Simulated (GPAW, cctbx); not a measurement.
## How far are the atoms of LiPb from free atoms?

Aim: compute the bonding part of the density of LiPb, find which reflections carry it, and see how it biases an ordinary refinement.

The structure was built from the caesium chloride structure type, with a starting volume within about 10 % of a database entry's, and then relaxed; it need not be the stable form. All numbers below are calculated.

### 1. Find the equilibrium geometry

The density hangs on the geometry, so cell and atoms are relaxed first, with the symmetry held. The cutoff is set higher than for the density because stress converges slowly with plane waves.

Settings: GPAW 26.7.0, PBE, 670 eV, 5×5×5 k-points, Fermi–Dirac width 0.1 eV, BFGS to 0.03 eV/Å.

```text
cell
1.0
     3.594001629    0.000000000    0.000000000
     0.000000000    3.594001629    0.000000000
     0.000000000    0.000000000    3.594001629
Li Pb
1 1
Direct
0.000000000 0.000000000 0.000000000
0.500000000 0.500000000 0.500000000
```

```console
$ OMP_NUM_THREADS=1 mpirun -n 4 gpaw python run.py > gpaw.log
```

```text
BFGS:    0       -6.193990        0.106863
BFGS:    1       -6.194458        0.098375
BFGS:    2       -6.196944        0.005103
cell  3.5596 3.5596 3.5596  90.00 90.00 90.00
volume 45.104 A^3, largest force 0.000 eV/A, largest stress 0.04 GPa
```

After 2 steps the volume has changed by -2.8 % and the energy by -0.003 eV; the largest stress left is 0.04 GPa. It took 7.4 s on 4 cores of Arm Neoverse V2 (shared host), peak memory 0.65 GiB.

Relaxed structure: Pm-3m (no. 221), a = 3.5596 Å, b = 3.5596 Å, c = 3.5596 Å, α = 90.00°, β = 90.00°, γ = 90.00°.

| atom | mult. | x | y | z |
| --- | --- | --- | --- | --- |
| Pb1 | 1 | 1/2 | 1/2 | 1/2 |
| Li1 | 1 | 0 | 0 | 0 |

### 2. Density and charge transfer

X-rays see the whole electron density, so the PAW density is rebuilt with its core regions. Subtracting spherical free atoms from the same code cancels the cores and leaves the deformation density Δρ, the part due to bonding.

Settings: PBE, 550 eV, 7×7×7 k-points, Fermi–Dirac width 0.1 eV; primitive cell of 2 atoms.

```console
$ OMP_NUM_THREADS=1 mpirun -n 4 gpaw python run.py > gpaw.log
```

```text
|iter:   1|       0s |   -6.442459 | +0.19 |       |
|iter:   2|       0s |   -6.421550 | -2.11 | -1.47 |
|iter:   3|       0s |   -6.314800 | -1.70 | -1.51 |
...
|iter:   7|       0s |   -6.313205c| -6.47 | -4.04c|
|iter:   8|       1s |   -6.313205c| -7.21 | -4.54c|
|iter:   9|       1s |   -6.313205c| -7.77c| -5.23c|
```

```text
grid (40, 40, 40)  electrons 85.000  moved by bonding 0.142 e
deformation density beyond 0.5 A of the nuclei: max 0.014, min -0.030 e/A^3
atom        x       y       z   Voronoi charge  moment
Pb1    0.5000  0.5000  0.5000      0.014       0.00
Li2    0.0000  0.0000  0.0000     -0.014       0.00
mean inner potential of superposed free atoms 17.535 V
total magnetic moment 0.000 muB
```

Deformation density in a plane through the shortest contact of the Pb atom at the origin, in 0.01 e/Å³ (clipped at ±99); x from -1.6 to 4.7 Å, y from 2.4 down to -2.4 Å:

```text
 -1  -2   0   0   0   0   0   0   0   0   0   0  -3  -2  -1  -2
 -2   0   1   1   0   0   0   0   0   0   0   0   0  -3  -3  -1
  1   1   1   1   0   0   0   0   0   0   0   0   0   0   0   1
  1   1   1   0   0   0   0   0   0   0   0   0   0   0   1   1
  1   1  -1  -3  -2  -3   0   0   0   0  -1   0   0   0   0   1
  0   0  -3  -1   .  -1  -2   0   0   0   0   .   0   0   0   0
  0   0  -2   .   .  -2  -3   0   0   0   0   .   .   0   0   0
  0   0  -3  -2   .  -1  -2   0   0   0   0   .   0   0   0   0
  0   0  -1  -3  -2  -3   0   1   1   0   0   0  -1   0   0   0
  0   0   0   0   0   1   1   1   1   0   0   0   0   0   0   0
  0   0   0   0   1   1   1   1   1   0   0   0   0   0   0   0
  0   0   0   0   0   1   1   0  -3  -3  -1   0   0   0   0   0
 -1   0   0   0   0   1   0  -3  -1  -2  -2  -1   0   0   0  -1
```

Atoms in or within 0.15 Å of the plane: Pb (0.0, 0.0), Li (3.1, 0.0) Å. Dots mark points within about 0.45 Å of a nucleus; large values next to them are atomic features.

Hardly any net charge crosses the Voronoi midplanes, which need not mean no transfer: free-atom tails already reach into the neighbours' cells. Along the shortest contact from the Pb atom at the map's origin, Pb–Li at 3.08 Å, Δρ is 0.00 e/Å³ at the midpoint: little piles up between the atoms, as is usual in a metallic crystal, which this run finds. Point values carry grid noise of about 0.01 e/Å³. The run needed 9 iterations, 4.1 s.

### 3. Structure factors

The Fourier components of Δρ, added to those of the free atoms, give the static X-ray structure factors; the Mott–Bethe relation turns them into the Fourier components V of the potential that fast electrons feel.

```text
static structure factors of the conventional cell: F in electrons, V (Mott-Bethe) in volts
   h  k  l      d  |F| table  |F| free   |F| DFT   change   |V| free  |V| DFT  change %
   0  1  0  3.5596    72.475    72.420    72.383   -0.037     8.473    8.520      0.6
   0  1  1  2.5170    71.390    71.355    71.272   -0.083     8.785    8.839      0.6
   1  1  1  2.0551    64.411    64.401    64.359   -0.042     6.266    6.284      0.3
   0  2  0  1.7798    64.693    64.674    64.668   -0.006     6.543    6.545      0.0
   0  2  1  1.5919    59.197    59.195    59.206    0.011     5.100    5.098     -0.1
   1  2  1  1.4532    59.953    59.929    59.945    0.016     5.380    5.377     -0.1
   0  2  2  1.2585    56.273    56.239    56.257    0.019     4.629    4.626     -0.1
   1  2  2  1.1865    52.267    52.253    52.271    0.017     3.827    3.824     -0.1
   0  3  0  1.1865    52.267    52.253    52.268    0.015     3.827    3.825     -0.1
   0  3  1  1.1256    53.275    53.236    53.246    0.010     4.090    4.089     -0.0
   1  3  1  1.0733    49.741    49.726    49.739    0.012     3.427    3.425     -0.0
   2  2  2  1.0276    50.758    50.720    50.725    0.005     3.678    3.678     -0.0
   0  3  2  0.9873    47.604    47.589    47.598    0.008     3.111    3.110     -0.0
   1  3  2  0.9513    48.603    48.567    48.567   -0.000     3.351    3.351      0.0
```

The largest X-ray change is -0.08 e on 011, 0.1 % of |F|. For electrons V goes as (Z − F)/g², so a change of F counts against Z − F, which is small at low angle and wherever the atoms' terms cancel: |V| of 010 moves by +0.6 % (8.47 to 8.52 V) against -0.1 % in |F|. The last three rows change by 0.01 e or less, against 0.08 e at the top: the effect is concentrated at low angle. The tabulated Hartree–Fock atoms differ from the free DFT atoms by up to 0.05 e, so the choice of reference atom matters too.

### 4. The functional ladder

The same geometry is run with other functionals, to see whether the bonding signal is larger than the spread between approximations. Free atoms are LDA for LDA and PBE otherwise; meta-GGAs and hybrids keep PBE cores. Any other changed setting is in the row's label.

| run | ΔF 011 (e) | ΔF 111 (e) | ΔF 010 (e) | q(Li) (e) | moved (e) | time |
| --- | --- | --- | --- | --- | --- | --- |
| PBE | -0.083 | -0.042 | -0.037 | -0.014 | 0.142 | 4.1 s |
| LDA | -0.081 | -0.048 | -0.034 | -0.008 | 0.140 | 3.8 s |
| revPBE | -0.082 | -0.040 | -0.034 | -0.013 | 0.147 | 4.1 s |
| r2SCAN | -0.091 | -0.048 | -0.006 | +0.020 | 0.178 | 7.7 s |
| PBE 300 eV | -0.086 | -0.043 | -0.039 | -0.016 | 0.163 | 3.5 s |
| PBE 750 eV | -0.083 | -0.042 | -0.037 | -0.014 | 0.138 | 5.3 s |
| PBE 3×3×3 | -0.064 | -0.014 | -0.047 | -0.036 | 0.113 | 3.5 s |
| PBE 1×1×1 (unsound) | +0.023 | -0.041 | -0.142 | -0.085 | 0.488 | 3.3 s |

At the base's settings ΔF(011) spans -0.091 to -0.081 e, a spread of 12 % of the PBE value; over the three listed reflections the spread is at most 84 %, so the sign holds and the size hangs on the functional. The run marked unsound (k-mesh far too coarse) misses ΔF(011) by 0.106 e. Times are from shared hosts.

### 5. Refining ordinary atoms against data with bonding

Routine crystallography fits spherical atoms. To see the bias, intensities are simulated from tabulated atoms plus the DFT change ΔF, so that bonding alone can misfit (2944 reflections of the full sphere, merged to the counts below, to 0.4 Å, 1 % proportional noise plus counting noise, assumed isotropic U as listed, Δρ smeared by the mean U) and refined with cctbx over different ranges.

| range | data | R1 | GooF | U Pb1 (true 0.0029) | U Li1 (true 0.0075) | largest shift (Å) | Δρ max, min (e/Å³) |
| --- | --- | --- | --- | --- | --- | --- | --- |
| all data | 104 | 0.0010 | 0.82 | 0.0029 | 0.0076 | 0.0000 | 0.23, -0.19 |
| low resolution, d > 0.84 | 17 | 0.0010 | 0.72 | 0.0029 | 0.0069 | 0.0000 | 0.05, -0.06 |
| high order, d < 0.75 | 81 | 0.0010 | 0.76 | 0.0029 | 0.0076 | 0.0000 | 0.19, -0.13 |
| occupancies free, d > 0.7 | 26 | 0.0011 | 0.96 | 0.0029 | 0.0099 | 0.0000 | 0.20, -0.10 |

With all data GooF is 0.82, so at this noise the bonding hardly shows; the top residual peak lies 0.67 Å from Pb and 2.75 Å from Li. No U is off by more than 3 s.u. at low resolution. Symmetry fixes every coordinate, so the shifts are zero by construction. With Pb1 held at 1 and the scale free, the other occupancies refine to Li1 1.051(0.030), within three s.u. of full.

### 6. Answer

Bonding moves 0.14 e in the primitive cell of LiPb and changes the structure factors of the conventional cell in the table above by at most 0.08 e (011, 0.1 %). The shortest bond, Pb–Li, has Δρ = 0.00 e/Å³ at its midpoint, with no localised bond charge. At the base's settings ΔF(011) spans -0.091 to -0.081 e, a spread of 12 % of the PBE value; over the three listed reflections the spread is at most 84 %, so the sign holds and the size hangs on the functional. With all data GooF is 0.82, so at this noise the bonding hardly shows. Limits: static density, frozen cores, no spin–orbit coupling.

[Outputs are excerpts: Python notices, other lines and further rows are left out; steps that failed or that the build refused (PBEsol, TPSS) are not shown.]

[Logs are printed without paths, hosts, clocks, repeated set-up lines and the standing remarks that a program may print on its own settings, such as how far it seeks lower states.]
